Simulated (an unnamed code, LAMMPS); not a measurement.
# An extra electron or hole in a frame of liquid 67SiO2-18Na2O-15SrO (mol %) from 3600 K (111 atoms), part 2 of 4

Aim: add and remove one electron in a frame of liquid 67SiO2-18Na2O-15SrO (mol %) from 3600 K (111 atoms), with atoms held and relaxed, and read trapping energy and localisation.

unnamed code; Kohn-Sham DFT, PBE, PAW (set soft_2), plane waves.

The cell: 26 Si, 14 Na, 6 Sr and 65 O. The network of bonds at the start is that of the classical potential that made the cell. The Brillouin zone is sampled at Γ only, in a cell whose shortest periodic width is 12 Å. The liquid is relaxed first.

So far. Step 2 (Single point at the start): The r.m.s. force at the start is 3.8 eV/Å. Step 3 (Relaxation): The relaxation converged after 41 steps, 77.3 eV below its start, with a largest force component of 0.055 eV/Å.

### 4. Single point at the relaxed geometry

One more single point at the end of the walk gives the fuller output and checks the residual forces.

input.yaml reads:

```yaml
crystal:
  lattice:
    - [12.4239, 0.0, 0.0]
    - [0.0, 12.4239, 0.0]
    - [0.0, 0.0, 12.4239]
  atoms:
    - { symbol: Si, position: [0.11856, 0.65522, 0.25102] }
    - { symbol: Si, position: [0.31007, 0.80346, 0.16559] }
    - { symbol: Si, position: [0.86161, 0.67402, 0.23026] }
    - { symbol: Si, position: [0.05621, 0.43283, 0.24365] }
    - { symbol: Si, position: [0.81493, 0.91062, 0.20472] }
    - { symbol: Si, position: [0.92635, 0.38001, 0.87251] }
    [... 99 atom lines left out ...]
    - { symbol: O, position: [0.43915, 0.3239, 0.53818] }
    - { symbol: O, position: [0.84657, 0.42833, 0.77373] }
    - { symbol: O, position: [0.02276, 0.46743, 0.36792] }
    - { symbol: O, position: [0.24915, 0.2999, 0.44473] }
    - { symbol: O, position: [0.80625, 0.8043, 0.62878] }
    - { symbol: O, position: [0.12033, 0.5364, 0.19083] }
kpoints:
  mp_grid: { grid: [1, 1, 1] }
hamiltonian:
  xc: pbe
scf:
  occupations: { method: fermi_dirac, width: 0.31 }
output:
  forces: true
  stress: true
  populations: true
  dos:
    method: { smearing: { sigma: 0.1 } }
    de: 0.1
    projected: { site_lists: { Na: [Na], O: [O], Si: [Si], Sr: [Sr] } }
  eigenvalues: true
  write_density: true
  write_potential: true
  volumetric_format: npy
  elf: true
```

Launch:

```
$ dft run input.yaml --threads 4 --pin off --max-ram 8192MiB --backend cpu --events-out ev --progress --plain --runs-dir out
```

Numbers of over 12 decimals in the logs are rounded to 6 here.

The program printed:

```text
[...]
Crystal: 111 atoms, lattice volume = 1917.670 Å³
Basis set: ecut = 420 eV, 37529 PW (Γ), exchange–correlation on 180×180×180 points (8 copies of the dense FFT grid, shifted against one another)
Bands: 495, of which v1, the nominal top of the filled ones, is band 340 counted from 1 (339 counted from 0)
Symmetry: 1 space group operations
[...]
k-points: 1
[...]
SCF iter   1: F=—  HF=-95611.910004 eV  |F-HF|=—  |Δ(HF+E_count)|=         —  Δρ=1.97e-3  dr2=9.82e-2  ethr=1.77e-3  ⟨swp⟩=7.0  Hψ=2591  notcnv=0
[...]
SCF iter  10: F=-95611.925153 eV  HF=-95611.925153 eV  |F-HF|=4.71e-9  |Δ(HF+E_count)|=   4.92e-8  Δρ=1.19e-6  dr2=2.57e-8  ethr=1.47e-11  ⟨swp⟩=17.0  Hψ=3645  notcnv=0
SCF 1 converged in 10 iterations: F = -95611.925153 eV  dr2 = 2.57e-8
[...]
WARN: The input density's exchange-correlation potential varies sharply where the density is thin. Do not read a vacuum level from v_tot or v_xc, or from such a field of the output density. On a cell that repeats whose density bears no net charge and no dipole along the vacuum's axis use v_es (v_loc + v_h of the components); [...]
SCF converged after 10 iterations
Free energy (F): -95611.925153 eV
[...]
Internal energy: -95611.780638 eV  (E = F + TS)
E sigma→0 (E₀):  -95611.852895 eV
Entropy (-TS):   -0.144515 eV (-1.302 meV/atom)
Fermi energy:    4.078020 eV
[...]
--- Forces (eV/Å), atoms counted from 1 ---
  atom   1  Si     0.00376655     0.01450799     0.00412287
  atom   2  Si    -0.01728428     0.00992704     0.00938758
  atom   3  Si    -0.00656957     0.00921606    -0.00326114
  atom   4  Si    -0.01329288     0.00008144    -0.00593833
  atom   5  Si     0.00619761    -0.00358958     0.00731792
  atom   6  Si    -0.02034756    -0.01549085     0.02322774
  atom   7  Si     0.00617246     0.00651620    -0.01237773
  atom   8  Si    -0.00772955    -0.01279974     0.00810716
  atom   9  Si     0.00210409     0.00424949    -0.01842453
  atom  10  Si     0.01529777     0.05880229     0.00375394
  atom  11  Si     0.01113545     0.02666950    -0.02488080
  atom  12  Si     0.01264356    -0.00575600     0.00918279
  atom  13  Si     0.00117521    -0.00305865     0.00364524
  atom  14  Si    -0.00201939    -0.00073856    -0.03416554
[...]
atom 110  O      0.01045330     0.00717175     0.03091362
  atom 111  O     -0.00335331    -0.00057539    -0.00634517
  max |Σ_I F_I| component: 6.02e-5 eV/Å
--- Stress (GPa, compression-positive) ---
       -2.583786      -0.248214      -0.064215
       -0.248213      -3.054351       0.014232
       -0.064215       0.014232      -1.647813
  P = ⅓ Tr σ = -2.4287 GPa (-24.287 kbar)
--- Band table (eV) ---
[...]
--- Löwdin populations: 111 sites ---
  site symbol       q [e]
     0     Si      2.2819
     1     Si      2.4787
     2     Si      2.3556
[...]
110      O      6.7998
  spilling = 0.011357 (of n_electrons = 680.000000)
```

The job ended after 19 s (4 threads of Intel Xeon 6975P-C (Granite Rapids), shared host; peak memory 2.9 GiB; 72 s of CPU time).

The program notes that the exchange-correlation potential is rough where the density is thin.

Numbers from this run:

- free energy: -95611.9252 eV
- free energy per atom: -861.3687 eV/atom
- SCF cycles: 10
- pressure: -2.429 GPa
- r.m.s. force component: 0.01247 eV/Å
- longest force: 0.06374 eV/Å
- Fermi energy: 4.078 eV
- gap (highest filled to lowest empty level): 3.248 eV
- spilling of the projection: 0.01136

Löwdin charges by element and coordination (they lack the spilled electrons, 0.070 e an atom on average):

```
element  coordination  atoms  mean charge (e)  spread   least    most
     Na           all     14            0.810   0.017   0.782   0.846
     Na             2      1            0.825       0   0.825   0.825
     Na             3      5            0.805  0.0102   0.792   0.823
     Na             4      5            0.822  0.0137   0.809   0.846
     Na             5      2            0.798  0.0161   0.782   0.815
     Na             6      1            0.782       0   0.782   0.782
      O           all     65           -0.886  0.0888   -1.07  -0.783
      O             2     17           -0.821  0.0564  -0.985  -0.791
      O             3     38           -0.896  0.0848   -1.04  -0.783
      O             4     10           -0.955  0.0781   -1.07  -0.832
     Si           all     26             1.66  0.0537    1.52    1.76
     Si             4     25             1.66  0.0546    1.52    1.76
     Si             5      1             1.68       0    1.68    1.68
     Sr           all      6             1.82  0.0143    1.80    1.84
     Sr             3      1             1.81       0    1.81    1.81
     Sr             4      1             1.84       0    1.84    1.84
     Sr             5      1             1.82       0    1.82    1.82
     Sr             6      3             1.81  0.0158    1.80    1.84
```

Density of states as counts of states in windows of 1 eV (from the Fermi level), total and the larger projections:

```
from (eV)  to (eV)  total   O p  Si p
      -14      -12    0.0   0.0   0.0
      -12      -11    5.6   3.7   0.3
      -11      -10   11.5   7.6   0.8
      -10       -9   16.4  11.3   1.7
       -9       -8   20.2  14.9   3.3
       -8       -7   26.0  19.8   4.7
       -7       -6   29.5  22.8   3.3
       -6       -5   59.4  49.9   4.7
       -5       -4   76.6  69.5   2.6
       -4       -3   71.0  66.3   1.8
       -3       -2   69.7  66.1   1.5
       -2       -1    4.1   4.0   0.0
       -1        1    0.0   0.0   0.0
        1        2    2.0   0.0   0.0
        2        3   10.8   0.8   0.4
        3        4   20.5   1.4   1.9
        4        5   40.8   2.4   5.7
```

Between -26 and -14 eV lie 250 more states.

The stored curve holds about 640 of the 680 electrons; the rest, give or take the few that broadening carries across the Fermi level, lie in deeper levels below its range.

The levels nearest the highest filled one (over half full), pooled over k-points and spins:

```
level less the highest filled one (eV)  occupation
                                -0.335        2.00
                                -0.229        2.00
                                -0.210        2.00
                                -0.114        2.00
                                -0.029        2.00
                                     0        2.00
                                  3.25       0.029
                                  4.09       0.002
                                  4.43       0.001
                                  4.57           0
                                  4.70           0
                                  4.74           0
```

Valence density in the ab plane at fractional z = 0.430, with atoms of Si and Na and Sr and O within 0.2 Å of it. It is the smooth field of the valence electrons, not physical close to the nuclei.

Ten steps, logarithmic in the rise over the least value, from '0' (0 e/Å³) to '9' (14 e/Å³), each cell a mean:
```
21110001100000000000000000000012333
22221124432000000000000000001122222
22221356664200000000000000001122211
22111356665200000000000124310112333
21000245553100000000000279851012343
10000012221000000000000279951001333
00000111111000000000000025420000111
00001233221100000000000000000000000
00001344321100000000000000000000000
10001233222211000000000000000000011
11111112234543100000000000243100011
33321111136775200000000002799510012
44321000125765210000000001698510013
33210000013443210000000000132100012
11100001222211221000000000000110001
00000024554321221000000000012432110
11111136886422211000000000136775321
35543235664211100000000000136876322
57764223332100000000000000013443222
46654211221000122100000000001111112
12322223321000134200000000000000000
00000123432000022100000000000000000
10000012321000000000000000000001221
10000001110000000000000000000012343
```
Columns run along a (12.4 Å), rows up along b (12.4 Å). Atoms in or near the plane, at fractional coordinates: Si at (0.18, 0.19), Si at (0.95, 0.90), Si at (0.36, 0.37), Na at (0.73, 0.78), Na at (0.79, 0.50), Sr at (0.23, 0.86), O at (0.85, 0.28), O at (0.25, 0.30).

ELF in the ab plane at fractional z = 0.430, with atoms of Si and Na and Sr and O within 0.2 Å of it. It is the smooth field of the valence electrons, not physical close to the nuclei.

Ten even steps from '0' (0.00) to '9' (0.85), each cell a mean:
```
22331001110000000000122210000013675
35663158985100000001244410012222221
36651498799400000001344310003332111
22220696389500000000221013310113565
51000499997200000000000265650015898
62000013321000000000000464551015898
20001321012221000000000134310001344
00015775313321000000000000012000000
00014788622210000000000002343100111
10001466413332110000000000010000222
23200122258898741000000000233100111
78521111379889841000000003655610025
99731000269899620000000003656610147
67530000026875210000000000233100014
11100013443211121000000000001331000
00000169999511121000000001368986410
23431179769832221000000003689779842
79985259988621110000000003699769843
98799314775200000000000001368988525
99998221221000011000000000013543114
47763135653100144200000000000000001
00111267886300022100000000000001221
20000157886300000000000000000036786
30000013442100000000000000000026887
```
Columns run along a (12.4 Å), rows up along b (12.4 Å). Atoms in or near the plane, at fractional coordinates: Si at (0.18, 0.19), Si at (0.95, 0.90), Si at (0.36, 0.37), Na at (0.73, 0.78), Na at (0.79, 0.50), Sr at (0.23, 0.86), O at (0.85, 0.28), O at (0.25, 0.30).

Between filled and empty levels lie 3.25 eV (at Γ alone); a semilocal functional tends to put such gaps too low. In a disordered cell it changes from sample to sample and from frame to frame. Mean Löwdin charges: Na +0.81, O -0.89, Si +1.66, Sr +1.82 e (they miss 1.1 % of the electrons, so they add up to more than the cell's charge).

### 5. An extra electron, atoms held

The electron count changes by one with the atoms held: a vertical process, on a uniform background, with spin and a narrow Fermi–Dirac smearing. Its energy against the neutral cell hangs on the program's zero of potential.

input.yaml reads:

```yaml
crystal:
  lattice:
    - [12.4239, 0.0, 0.0]
    - [0.0, 12.4239, 0.0]
    - [0.0, 0.0, 12.4239]
  atoms:
    [... the 111 atom lines of step 4 ...]
total_charge: -1
kpoints:
  mp_grid: { grid: [1, 1, 1] }
hamiltonian:
  xc: pbe
scf:
  occupations: { method: fermi_dirac, width: 0.01 }
  lower_state_search: "off"
output:
  forces: true
  stress: true
  populations: true
  dos:
    method: { smearing: { sigma: 0.1 } }
    de: 0.1
    projected: { site_lists: { Na: [Na], O: [O], Si: [Si], Sr: [Sr] } }
  eigenvalues: true
  write_density: true
  write_potential: true
  volumetric_format: npy
magnetization:
  spin_polarized: true
  initial_magnetization: 1
```

The program printed:

```text
[...]
Crystal: 111 atoms, lattice volume = 1917.670 Å³
Basis set: ecut = 420 eV, 37529 PW (Γ), exchange–correlation on 180×180×180 points (8 copies of the dense FFT grid, shifted against one another)
Bands: 452, of which v1, the nominal top of the filled ones, is band 341 counted from 1 (340 counted from 0)
Symmetry: 1 space group operations
[...]
k-points: 1
[...]
Starting moments: Σ|m| = 1 μB on 111 of 111 sites
[...]
SCF iter   1: F=—  HF=-95662.911149 eV  |F-HF|=—  |Δ(HF+E_count)|=         —  Δρ=4.02e-2 (↑3.95e-2 ↓4.02e-2)  dr2=1.60e2  dr2_m=1.22e-2  M=1.000 μB ∫|m|=1.012 μB  β_m=1.00  ethr=3.10e-3  ⟨swp⟩=9.0  Hψ=4772  notcnv=0  defer=77
[...]
spin=Collinear: Resta preconditioning applied to the charge; magnetization (m = ρ↑ − ρ↓) channel mixes plain (no charge-response kernel on spin).
SCF iter   2: F=—  HF=-95629.067500 eV  |F-HF|=—  |Δ(HF+E_count)|=         —  Δρ=2.33e-2 (↑2.32e-2 ↓2.33e-2)  dr2=6.45e1  dr2_m=2.64e-4  M=1.000 μB ∫|m|=1.032 μB  β_m=0.30  ethr=3.10e-3  ⟨swp⟩=2.5  Hψ=1697  notcnv=0  defer=208
[...]
SCF iter   8: F=—  HF=-95606.527114 eV  |F-HF|=—  |Δ(HF+E_count)|=   1.91e-2  Δρ=4.01e-4 (↑4.01e-4 ↓3.87e-4)  dr2=1.19e-2  dr2_m=3.22e-4  M=0.759 μB ∫|m|=0.777 μB  β_m=0.30  ethr=5.92e-6  ⟨swp⟩=3.0  Hψ=1568  notcnv=0  defer=212
[...]
spin-set hold released at iteration 8 (site moments contracting): the magnetisation degrees of freedom join the quasi-Newton model from the next iteration; the mixer history was flushed
SCF iter   9: F=—  HF=-95606.532013 eV  |F-HF|=—  |Δ(HF+E_count)|=   4.90e-3  Δρ=3.00e-4 (↑3.00e-4 ↓2.83e-4)  dr2=8.09e-3  dr2_m=1.79e-4  M=0.741 μB ∫|m|=0.757 μB  β_m=0.65  ethr=1.74e-6  ⟨swp⟩=2.0  Hψ=704  notcnv=0  defer=212
[...]
SCF iter  21: F=-95606.550195 eV  HF=-95606.550195 eV  |F-HF|=1.46e-10  |Δ(HF+E_count)|=   1.89e-8  Δρ=2.44e-7 (↑2.44e-7 ↓2.41e-7)  dr2=4.22e-9  dr2_m=5.44e-11  M=0.423 μB ∫|m|=0.431 μB  ethr=2.21e-12  ⟨swp⟩=7.0  Hψ=5693  notcnv=0
SCF 1 converged in 21 iterations: F = -95606.550195 eV  dr2 = 4.22e-9
[...]
SCF converged after 21 iterations
Magnetization: 0.4231 μB (340.7116 up, 340.2884 down)
Absolute magnetization: 0.4313 μB (∫|ρ↑−ρ↓|, with the PAW one-centre terms)
[...]
Per-site moments (μB) at R_I (Å): [(0.000257097, 0.671810), (0.000229486, 0.670641), (0.000177624, 0.652355), (0.000392341, 0.666673), (0.000228941, [...]
Free energy (F): -95606.550195 eV
[...]
Internal energy: -95606.538180 eV  (E = F + TS)
E sigma→0 (E₀):  -95606.544187 eV
Entropy (-TS):   -0.012015 eV (-0.108 meV/atom)
Fermi energy:    5.341169 eV
[...]
--- Forces (eV/Å), atoms counted from 1 ---
  atom   1  Si     0.05181692     0.10227481    -0.19533013
  atom   2  Si    -0.00650462    -0.01427493    -0.08350873
  atom   3  Si     0.01453574     0.03356545    -0.07977860
  atom   4  Si     0.02492671     0.05637431    -0.08197448
  atom   5  Si    -0.01166024     0.00216748    -0.07331321
  atom   6  Si     0.01368111     0.00053668     0.07533283
  atom   7  Si     0.04040486     0.03504703     0.07929453
  atom   8  Si     0.00559987    -0.02896066    -0.07084857
  atom   9  Si    -0.01937179     0.00003324    -0.00570735
  atom  10  Si    -0.03242145     0.12497219     0.07224349
  atom  11  Si     0.01198056     0.07412588    -0.05598230
  atom  12  Si    -0.02533492     0.02129961     0.07924309
  atom  13  Si     0.02027416     0.05199874    -0.03647255
  atom  14  Si     0.08649075    -0.06248946     0.17821073
[...]
atom 110  O      0.01505157     0.00259217     0.02355998
  atom 111  O     -0.02274671    -0.06376080     0.04471020
  max |Σ_I F_I| component: 2.29e-5 eV/Å
--- Stress (GPa, compression-positive) ---
       -2.632766      -0.248949      -0.053259
       -0.248948      -3.065992       0.005677
       -0.053259       0.005677      -1.650478
  P = ⅓ Tr σ = -2.4497 GPa (-24.497 kbar)
--- Band table (eV) ---
[...]
--- Löwdin populations: 111 sites ---
  site symbol       q [e]    m [muB]
     0     Si      2.2860     0.0018
     1     Si      2.4803     0.0008
     2     Si      2.3585     0.0009
[...]
110      O      6.7992     0.0010
  spilling = 0.011415 (of n_electrons = 681.000000)
```

Run time: 58 s. Hardware: 4 threads; peak memory 4.6 GiB; 3.8 min of CPU time.

An extra electron, atoms held: the energy stands 5.37 eV above that of the reference, with a moment of 0.42 μB. An odd electron should give 1 μB; this run ended with the carrier shared between both spins.

The levels nearest the highest filled one (over half full), pooled over k-points and spins:

```
level less the highest filled one (eV)  occupation
                                 -3.27           1
                                 -3.13           1
                                 -3.13           1
                                     0       0.712
                                0.0181       0.288
                                 0.794           0
                                 0.885           0
                                  1.20           0
```

(Continued in part 3 of 4.)

[Logs are printed without paths, hosts, clocks, repeated set-up lines and the standing remarks that a program may print on its own settings, such as how far it seeks lower states.]

[Hosts, paths, dates, database ids (printed as entryN), source tags and the programs' standing remarks are cut or masked in the printed files.]
